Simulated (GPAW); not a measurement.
# A Ta chain with one atom pushed 0.7 Å aside at constant bond length: converging a transmission

Aim: the cheapest settings that leave the conductance of a Ta chain with one atom pushed 0.7 Å aside at constant bond length unchanged.

Calculated with GPAW 26.7.0; GPAW LCAO, PAW setups; Landauer transmission from Green's functions with principal layers (ASE), zero bias.

## 1. Starting point

The cell holds 15 atoms: 15 Ta. Cell: a = 9.000 Å, b = 9.000 Å, c = 35.791 Å, α = 90.0°, β = 90.0°, γ = 90.0°. Regions: left lead, 7 atoms (7 Ta); channel, 1 atom (1 Ta); right lead, 7 atoms (7 Ta). Vacuum lies along a and b. The structure is stacked along c, and the current runs across the ab planes.

## 2. The reference run

All settings start at ordinary values; they are then varied in turn, with meshes following the cell where its length changes.

Contents of run.py:

```python
import json
import numpy as np
from ase import Atoms
from ase.transport.calculators import TransportCalculator
from gpaw import GPAW, FermiDirac
from gpaw.lcao.tools import get_lcao_hamiltonian
from scipy.linalg import eigh

# The junction with lead layers at both ends, along the third cell vector
device = Atoms(
    ['Ta', 'Ta', 'Ta', 'Ta', 'Ta', 'Ta', 'Ta', 'Ta', 'Ta', 'Ta', 'Ta', 'Ta', 'Ta', 'Ta', 'Ta'],
    positions=[
        [4.50000, 4.50000, 1.20000],
        [4.50000, 4.50000, 3.60000],
        [4.50000, 4.50000, 6.00000],
        [4.50000, 4.50000, 8.40000],
        [4.50000, 4.50000, 10.80000],
        [4.50000, 4.50000, 13.20000],
        [4.50000, 4.50000, 15.60000],
        [5.20000, 4.50000, 17.89565],
        [4.50000, 4.50000, 20.19130],
        [4.50000, 4.50000, 22.59130],
        [4.50000, 4.50000, 24.99130],
        [4.50000, 4.50000, 27.39130],
        [4.50000, 4.50000, 29.79130],
        [4.50000, 4.50000, 32.19130],
        [4.50000, 4.50000, 34.59130]],
    cell=[[9.0, 0.0, 0.0], [0.0, 9.0, 0.0], [0.0, 0.0, 35.7913]],
    pbc=True)

# One principal layer of the lead: the first 5 atoms of the device
lead = Atoms(
    ['Ta', 'Ta', 'Ta', 'Ta', 'Ta'],
    positions=[
        [4.50000, 4.50000, 1.20000],
        [4.50000, 4.50000, 3.60000],
        [4.50000, 4.50000, 6.00000],
        [4.50000, 4.50000, 8.40000],
        [4.50000, 4.50000, 10.80000]],
    cell=[[9.0, 0.0, 0.0], [0.0, 9.0, 0.0], [0.0, 0.0, 12.0]],
    pbc=True)

settings = dict(mode='lcao', basis='dzp', xc='LDA', h=0.2,
                occupations=FermiDirac(0.1), maxiter=250,
                mixer=dict(beta=0.1, nmaxold=8, weight=100.0),
                convergence=dict(density=0.0001))
energies = np.arange(-2, 2 + 1e-9, 0.05)
eta = 0.0001
n1, n2 = 1, 1
# k and -k transmit alike, so half of the mesh across the current serves
mesh = [(i, j) for i in range(n1) for j in range(n2) if (i, j) <= (-i % n1, -j % n2)]
weights = np.array([1 if (i, j) == (-i % n1, -j % n2) else 2 for i, j in mesh]) / (n1 * n2)

# [... helper functions left out ...]
fermi_lead = ground_state(lead, (1, 1, 10), 'lead.txt')
fermi_device = ground_state(device, (1, 1, 2), 'device.txt')
# [... loop over the mesh left out, but for ...]
        # Shift the lead onto the potential of the device's first layer
        shift = ((H[:, 0, 0] - H0[:, 0, 0]) / S0[0, 0]).real.mean()
# [...]
kT = 8.617333e-5 * 500
bias = [0.1, 0.2, 0.5, 1.0, 1.5, 2.0]
# [... integrals and printing left out ...]
```

On the command line:

```console
$ OMP_NUM_THREADS=1 OPENBLAS_NUM_THREADS=2 python run.py
```

The log of the run:

```text
basis functions: device 435, principal layer 145
Fermi level: lead -2.5177 eV, device -2.4890 eV; lead shifted by 0.0011 eV
largest coupling past the next layer 9.78e-08 eV, largest misfit of the first layer 0.013 eV
  E-E_F (eV)   T (one spin)  [channel counts left out]
    -2.000    1.8950e+00
    -1.950    1.8964e+00
    -1.900    1.8712e+00
    -1.850    1.8506e+00
    -1.800    2.2136e+00
    -1.750    3.8257e+00
    -1.700    3.6703e+00
    -1.650    3.7277e+00
    -1.600    3.7674e+00
    -1.550    3.8049e+00
    -1.500    3.8362e+00
    -1.450    3.8602e+00
    -1.400    3.8773e+00
    -1.350    3.8892e+00
    -1.300    3.8973e+00
    -1.250    3.9030e+00
[...]
1.650    3.1648e+00
     1.700    3.0657e+00
     1.750    2.9812e+00
     1.800    2.9174e+00
     1.850    2.8695e+00
     1.900    2.8183e+00
     1.950    2.7268e+00
     2.000    2.5084e+00
conductance at 500 K: 5.5796 G0 a cell; thermopower -4.526 uV/K
current from the zero-bias T(E) at 0.1 V: 43.169 uA
current from the zero-bias T(E) at 0.2 V: 85.953 uA
current from the zero-bias T(E) at 0.5 V: 207.81 uA
current from the zero-bias T(E) at 1.0 V: 395.91 uA
current from the zero-bias T(E) at 1.5 V: 582.7 uA
current from the zero-bias T(E) at 2.0 V: 766.2 uA
```

The job ended after 2.2 min (2 threads of Intel Xeon 6975P-C (Granite Rapids), shared host; peak memory 1.5 GiB).

This step gave:

```yaml
conductance: 5.580 G₀
largest_coupling_past_the_next_principal_layer: 9.78e-8 eV
largest_misfit_of_the_first_principal_layer: 0.01299 eV
shift_that_aligns_the_lead: 0.001080 eV
basis_functions_of_the_junction: 435
basis_functions_of_a_principal_layer: 145
transmission_at_the_fermi_level_one_spin: 5.631
```

One spin. Table of transmission, zone mean by energy, zero at the Fermi level:

```tsv
energy (eV)	transmission, zone mean
-2.00	1.89
-1.85	1.85
-1.70	3.67
-1.60	3.77
-1.45	3.86
-1.30	3.90
-1.15	3.91
-1.05	3.92
-0.90	3.92
-0.75	3.92
-0.60	3.91
-0.50	3.90
-0.35	3.86
-0.20	4.66
-0.05	5.56
0.00	5.63
0.05	5.68
0.20	5.76
0.35	5.78
0.40	5.79
0.50	5.78
0.60	5.76
0.75	5.68
0.90	5.55
1.05	5.33
1.15	5.07
1.30	4.42
1.45	3.59
1.60	3.27
1.70	3.07
1.85	2.87
2.00	2.51
```

Not self-consistent under bias; the bias window is split evenly. Table of current through one cell, from the zero-bias transmission by bias:

```tsv
bias (V)	current through one cell, from the zero-bias transmission (mA)
0.100	0.0432
0.200	0.0860
0.500	0.208
1.000	0.396
1.500	0.583
2.000	0.766
```

Couplings past the next layer reach 9.8e-8 eV, small enough to drop; the matrix elements of the cell's first layer differ from the bulk lead's by up to 0.013 eV. That layer keeps its own values in the calculation, and only beyond it is the lead taken as perfect. The Fermi levels of lead and junction count from different zeros of potential, one for each periodic cell; with both set to zero, the small remaining shift is what aligns them. Without spin-orbit coupling, which is large for these atoms, channel counts and T are those of the scalar-relativistic bands. By hand: G = 5.580 × 77.48 μS = 432 μS, a resistance of 2.31 kΩ; at 0.1 V a linear junction would pass 43.2 μA, and the integral over the bias window gives 43.2 μA.

## 3. Varying the density threshold: conv = 0.1

The Hamiltonian is taken from the last density. The density threshold is one of the tests that end the cycle; the energy must settle too, so a loose value may not be the test that decides.

Changes to run.py since step 2:

```diff
@@ -45,3 +45,3 @@
                 mixer=dict(beta=0.1, nmaxold=8, weight=100.0),
-                convergence=dict(density=0.0001))
+                convergence=dict(density=0.1))
 energies = np.arange(-2, 2 + 1e-9, 0.05)
```

The log of the run:

```text
basis functions: device 435, principal layer 145
Fermi level: lead -2.5135 eV, device -2.4872 eV; lead shifted by 0.0277 eV
largest coupling past the next layer 9.78e-08 eV, largest misfit of the first layer 0.052 eV
  E-E_F (eV)   T (one spin)  [channel counts left out]
    -2.000    1.8850e+00
    -1.950    1.8827e+00
    -1.900    1.8586e+00
    -1.850    1.8645e+00
    -1.800    2.2676e+00
    -1.750    2.8709e+00
    -1.700    2.8013e+00
    -1.650    3.0075e+00
    -1.600    3.2330e+00
    -1.550    3.6018e+00
    -1.500    3.8290e+00
    -1.450    3.8870e+00
    -1.400    3.8953e+00
    -1.350    3.8990e+00
    -1.300    3.9033e+00
    -1.250    3.9083e+00
[...]
1.650    3.1672e+00
     1.700    3.0454e+00
     1.750    2.9493e+00
     1.800    2.8911e+00
     1.850    2.8582e+00
     1.900    2.8178e+00
     1.950    2.7216e+00
     2.000    2.4106e+00
conductance at 500 K: 5.5517 G0 a cell; thermopower -4.181 uV/K
current from the zero-bias T(E) at 0.1 V: 42.964 uA
current from the zero-bias T(E) at 0.2 V: 85.605 uA
current from the zero-bias T(E) at 0.5 V: 207.71 uA
current from the zero-bias T(E) at 1.0 V: 395.99 uA
current from the zero-bias T(E) at 1.5 V: 582.69 uA
current from the zero-bias T(E) at 2.0 V: 765.96 uA
```

The job ended after 83 s (2 threads; peak memory 1.5 GiB).

Numbers from this step:

```
conductance                                 : 5.552 G₀
largest misfit of the first principal layer : 0.05197 eV
shift that aligns the lead                  : 0.02768 eV
transmission at the Fermi level (one spin)  : 5.584
```

One spin. Transmission, zone mean against energy, zero at the Fermi level:

energy (eV), transmission, zone mean and a bar from the least value:
```
   -2.000       1.88 
   -1.800       2.27 ###
   -1.600       3.23 ##########
   -1.400       3.90 ###############
   -1.200       3.91 ################
   -1.000       3.92 ################
   -0.800       3.92 ################
   -0.600       3.91 ###############
   -0.400       3.87 ###############
   -0.200       4.90 #######################
    0.000       5.58 ############################
    0.200       5.78 ##############################
    0.300       5.80 ##############################
    0.400       5.79 ##############################
    0.600       5.76 ##############################
    0.800       5.63 #############################
    1.000       5.40 ###########################
    1.200       4.88 #######################
    1.400       3.78 ##############
    1.600       3.30 ###########
    1.800       2.89 ########
    2.000       2.41 ####
```

Not self-consistent under bias; the bias window is split evenly. Table of current through one cell, from the zero-bias transmission by bias:

```tsv
bias (V)	current through one cell, from the zero-bias transmission (mA)
0.100	0.0430
0.200	0.0856
0.500	0.208
1.000	0.396
1.500	0.583
2.000	0.766
```

The conductance, 5.55 G₀, lies 0.5 % below that of the base run.

## 4. Density threshold: conv = 0.01

Changes to run.py since step 3:

```diff
@@ -45,3 +45,3 @@
                 mixer=dict(beta=0.1, nmaxold=8, weight=100.0),
-                convergence=dict(density=0.1))
+                convergence=dict(density=0.01))
 energies = np.arange(-2, 2 + 1e-9, 0.05)
```

The log of the run:

```text
basis functions: device 435, principal layer 145
Fermi level: lead -2.5135 eV, device -2.4872 eV; lead shifted by 0.0277 eV
largest coupling past the next layer 9.78e-08 eV, largest misfit of the first layer 0.052 eV
  E-E_F (eV)   T (one spin)  [channel counts left out]
    -2.000    1.8850e+00
    -1.950    1.8827e+00
    -1.900    1.8586e+00
    -1.850    1.8645e+00
    -1.800    2.2676e+00
    -1.750    2.8709e+00
    -1.700    2.8013e+00
    -1.650    3.0075e+00
    -1.600    3.2330e+00
    -1.550    3.6018e+00
    -1.500    3.8290e+00
    -1.450    3.8870e+00
    -1.400    3.8953e+00
    -1.350    3.8990e+00
    -1.300    3.9033e+00
    -1.250    3.9083e+00
[...]
1.650    3.1672e+00
     1.700    3.0454e+00
     1.750    2.9493e+00
     1.800    2.8911e+00
     1.850    2.8582e+00
     1.900    2.8178e+00
     1.950    2.7216e+00
     2.000    2.4106e+00
conductance at 500 K: 5.5517 G0 a cell; thermopower -4.181 uV/K
current from the zero-bias T(E) at 0.1 V: 42.964 uA
current from the zero-bias T(E) at 0.2 V: 85.605 uA
current from the zero-bias T(E) at 0.5 V: 207.71 uA
current from the zero-bias T(E) at 1.0 V: 395.99 uA
current from the zero-bias T(E) at 1.5 V: 582.69 uA
current from the zero-bias T(E) at 2.0 V: 765.96 uA
```

Wall time 80 s (2 threads); peak memory 1.5 GiB.

One spin. The transmission, zone mean by energy, zero at the Fermi level:

```tsv
energy (eV)	transmission, zone mean
-2.000	1.88
-1.800	2.27
-1.600	3.23
-1.400	3.90
-1.200	3.91
-1.000	3.92
-0.800	3.92
-0.600	3.91
-0.400	3.87
-0.200	4.90
0.000	5.58
0.200	5.78
0.300	5.80
0.400	5.79
0.600	5.76
0.800	5.63
1.000	5.40
1.200	4.88
1.400	3.78
1.600	3.30
1.800	2.89
2.000	2.41
```

Not self-consistent under bias; the bias window is split evenly. Current through one cell, from the zero-bias transmission against bias:

```tsv
bias (V)	current through one cell, from the zero-bias transmission (mA)
0.100	0.0430
0.200	0.0856
0.500	0.208
1.000	0.396
1.500	0.583
2.000	0.766
```

The conductance, 5.55 G₀, lies 0.5 % below that of the base run.

## 5. Density threshold: conv = 0.001

Changes to run.py since step 4:

```diff
@@ -45,3 +45,3 @@
                 mixer=dict(beta=0.1, nmaxold=8, weight=100.0),
-                convergence=dict(density=0.01))
+                convergence=dict(density=0.001))
 energies = np.arange(-2, 2 + 1e-9, 0.05)
```

The log of the run:

```text
basis functions: device 435, principal layer 145
Fermi level: lead -2.5173 eV, device -2.4883 eV; lead shifted by -0.0004 eV
largest coupling past the next layer 9.78e-08 eV, largest misfit of the first layer 0.017 eV
  E-E_F (eV)   T (one spin)  [channel counts left out]
    -2.000    1.8957e+00
    -1.950    1.8990e+00
    -1.900    1.8739e+00
[...]
1.950    2.7290e+00
     2.000    2.5075e+00
conductance at 500 K: 5.5852 G0 a cell; thermopower -4.715 uV/K
current from the zero-bias T(E) at 0.1 V: 43.209 uA
current from the zero-bias T(E) at 0.2 V: 86.014 uA
current from the zero-bias T(E) at 0.5 V: 207.84 uA
current from the zero-bias T(E) at 1.0 V: 395.95 uA
current from the zero-bias T(E) at 1.5 V: 582.73 uA
current from the zero-bias T(E) at 2.0 V: 766.18 uA
```

It took 1.9 min on 2 threads; peak memory 1.5 GiB.

One spin. The transmission, zone mean by energy, zero at the Fermi level:

```tsv
energy (eV)	transmission, zone mean
-2.00	1.90
-1.85	1.85
-1.70	3.63
-1.60	3.77
-1.45	3.86
-1.30	3.90
-1.15	3.91
-1.05	3.92
-0.90	3.92
-0.75	3.92
-0.60	3.91
-0.50	3.90
-0.35	3.86
-0.20	4.64
-0.05	5.56
0.00	5.64
0.05	5.69
0.20	5.77
0.35	5.78
0.45	5.79
0.50	5.78
0.60	5.76
0.75	5.68
0.90	5.55
1.05	5.33
1.15	5.07
1.30	4.42
1.45	3.58
1.60	3.27
1.70	3.07
1.85	2.88
2.00	2.51
```

The conductance equals that of the base run to 0.2 %.

## 6. Density threshold: conv = 1e-06

Changes to run.py since step 5:

```diff
@@ -45,3 +45,3 @@
                 mixer=dict(beta=0.1, nmaxold=8, weight=100.0),
-                convergence=dict(density=0.001))
+                convergence=dict(density=1e-06))
 energies = np.arange(-2, 2 + 1e-9, 0.05)
```

The log of the run:

```text
basis functions: device 435, principal layer 145
Fermi level: lead -2.5177 eV, device -2.4896 eV; lead shifted by 0.0022 eV
largest coupling past the next layer 9.78e-08 eV, largest misfit of the first layer 0.012 eV
  E-E_F (eV)   T (one spin)  [channel counts left out]
    -2.000    1.8921e+00
    -1.950    1.8954e+00
    -1.900    1.8713e+00
[...]
1.950    2.7291e+00
     2.000    2.5064e+00
conductance at 500 K: 5.5771 G0 a cell; thermopower -4.597 uV/K
current from the zero-bias T(E) at 0.1 V: 43.151 uA
current from the zero-bias T(E) at 0.2 V: 85.919 uA
current from the zero-bias T(E) at 0.5 V: 207.82 uA
current from the zero-bias T(E) at 1.0 V: 395.96 uA
current from the zero-bias T(E) at 1.5 V: 582.75 uA
current from the zero-bias T(E) at 2.0 V: 766.26 uA
```

Wall time 3.2 min (2 threads); peak memory 1.5 GiB.

The conductance equals that of the base run to 0.2 %.

## 7. Convergence in the density threshold

The runs and the base run on one axis.

This step: convergence of the conductance (GPAW 26.7.0).

Table of conductance by log10 of the density threshold:

```tsv
log10 of the density threshold	conductance (G₀)
-6.00	5.58
-4.00	5.58
-3.00	5.59
-2.00	5.55
-1.00	5.55
```

## 8. Varying the k-points along the lead: lead_nz = 2

The lead's own mesh along the current sets its density and potential; where the lead is aligned to the junction's end layer, a rigid shift drops out.

This step: GPAW LCAO, PAW setups; Landauer transmission from Green's functions with principal layers (ASE), zero bias (GPAW 26.7.0).

Changes to run.py since step 6:

```diff
@@ -45,3 +45,3 @@
                 mixer=dict(beta=0.1, nmaxold=8, weight=100.0),
-                convergence=dict(density=1e-06))
+                convergence=dict(density=0.0001))
 energies = np.arange(-2, 2 + 1e-9, 0.05)
@@ -54,3 +54,3 @@
 # [... helper functions left out ...]
-fermi_lead = ground_state(lead, (1, 1, 10), 'lead.txt')
+fermi_lead = ground_state(lead, (1, 1, 2), 'lead.txt')
 fermi_device = ground_state(device, (1, 1, 2), 'device.txt')
```

The log of the run:

```text
basis functions: device 435, principal layer 145
Fermi level: lead -2.5367 eV, device -2.4890 eV; lead shifted by 0.0799 eV
largest coupling past the next layer 9.78e-08 eV, largest misfit of the first layer 0.120 eV
  E-E_F (eV)   T (one spin)  [channel counts left out]
    -2.000    1.9163e+00
    -1.950    1.9040e+00
    -1.900    1.8678e+00
    -1.850    1.8419e+00
    -1.800    2.1105e+00
    -1.750    2.8345e+00
    -1.700    3.5200e+00
    -1.650    3.4720e+00
    -1.600    3.6088e+00
    -1.550    3.7303e+00
    -1.500    3.8223e+00
    -1.450    3.8786e+00
    -1.400    3.9055e+00
    -1.350    3.9137e+00
    -1.300    3.9127e+00
    -1.250    3.9083e+00
[...]
1.650    3.1982e+00
     1.700    3.0122e+00
     1.750    2.8576e+00
     1.800    2.8183e+00
     1.850    2.8549e+00
     1.900    2.8277e+00
     1.950    2.8320e+00
     2.000    2.6198e+00
conductance at 500 K: 5.4548 G0 a cell; thermopower -8.323 uV/K
current from the zero-bias T(E) at 0.1 V: 42.089 uA
current from the zero-bias T(E) at 0.2 V: 83.062 uA
current from the zero-bias T(E) at 0.5 V: 194.66 uA
current from the zero-bias T(E) at 1.0 V: 379.81 uA
current from the zero-bias T(E) at 1.5 V: 566.7 uA
current from the zero-bias T(E) at 2.0 V: 749.32 uA
```

The job ended after 2.1 min (2 threads; peak memory 1.4 GiB).

Numbers from this step:

* conductance: 5.455 G₀
* largest misfit of the first principal layer: 0.1199 eV
* shift that aligns the lead: 0.07986 eV
* transmission at the Fermi level (one spin): 5.521

One spin. Table of transmission, zone mean by energy, zero at the Fermi level:

energy (eV), transmission, zone mean and a bar from the least value:
```
    -2.00       1.92 
    -1.90       1.87 
    -1.80       2.11 ##
    -1.70       3.52 ############
    -1.55       3.73 ##############
    -1.45       3.88 ###############
    -1.35       3.91 ###############
    -1.25       3.91 ###############
    -1.15       3.90 ###############
    -1.05       3.90 ###############
    -0.90       3.91 ###############
    -0.80       3.91 ###############
    -0.70       3.91 ###############
    -0.65       3.91 ###############
    -0.60       3.91 ###############
    -0.50       3.91 ###############
    -0.40       3.89 ###############
    -0.25       3.73 ##############
    -0.15       3.47 ############
    -0.05       5.74 #############################
     0.00       5.52 ############################
     0.05       5.49 ###########################
     0.15       5.77 #############################
     0.20       5.84 ##############################
     0.25       5.83 ##############################
     0.40       5.74 #############################
     0.50       5.78 ##############################
     0.60       5.79 ##############################
     0.70       5.72 #############################
     0.80       5.59 ############################
     0.90       5.49 ###########################
     1.05       5.37 ##########################
     1.15       5.13 #########################
     1.25       4.57 ####################
     1.35       4.26 ##################
     1.45       3.59 #############
     1.55       3.46 ############
     1.70       3.01 #########
     1.80       2.82 #######
     1.90       2.83 #######
     2.00       2.62 ######
```

Not self-consistent under bias; the bias window is split evenly. Current through one cell, from the zero-bias transmission against bias:

```tsv
bias (V)	current through one cell, from the zero-bias transmission (mA)
0.100	0.0421
0.200	0.0831
0.500	0.195
1.000	0.380
1.500	0.567
2.000	0.749
```

The conductance, 5.45 G₀, lies 2.2 % below that of the base run.

(Continued in part 2 of 3.)

[Logs are printed without paths, hosts, clocks, repeated set-up lines and the standing remarks that a program may print on its own settings, such as how far it seeks lower states.]

[Hosts, paths, dates, database ids (printed as entryN), source tags and the programs' standing remarks are cut or masked in the printed files.]
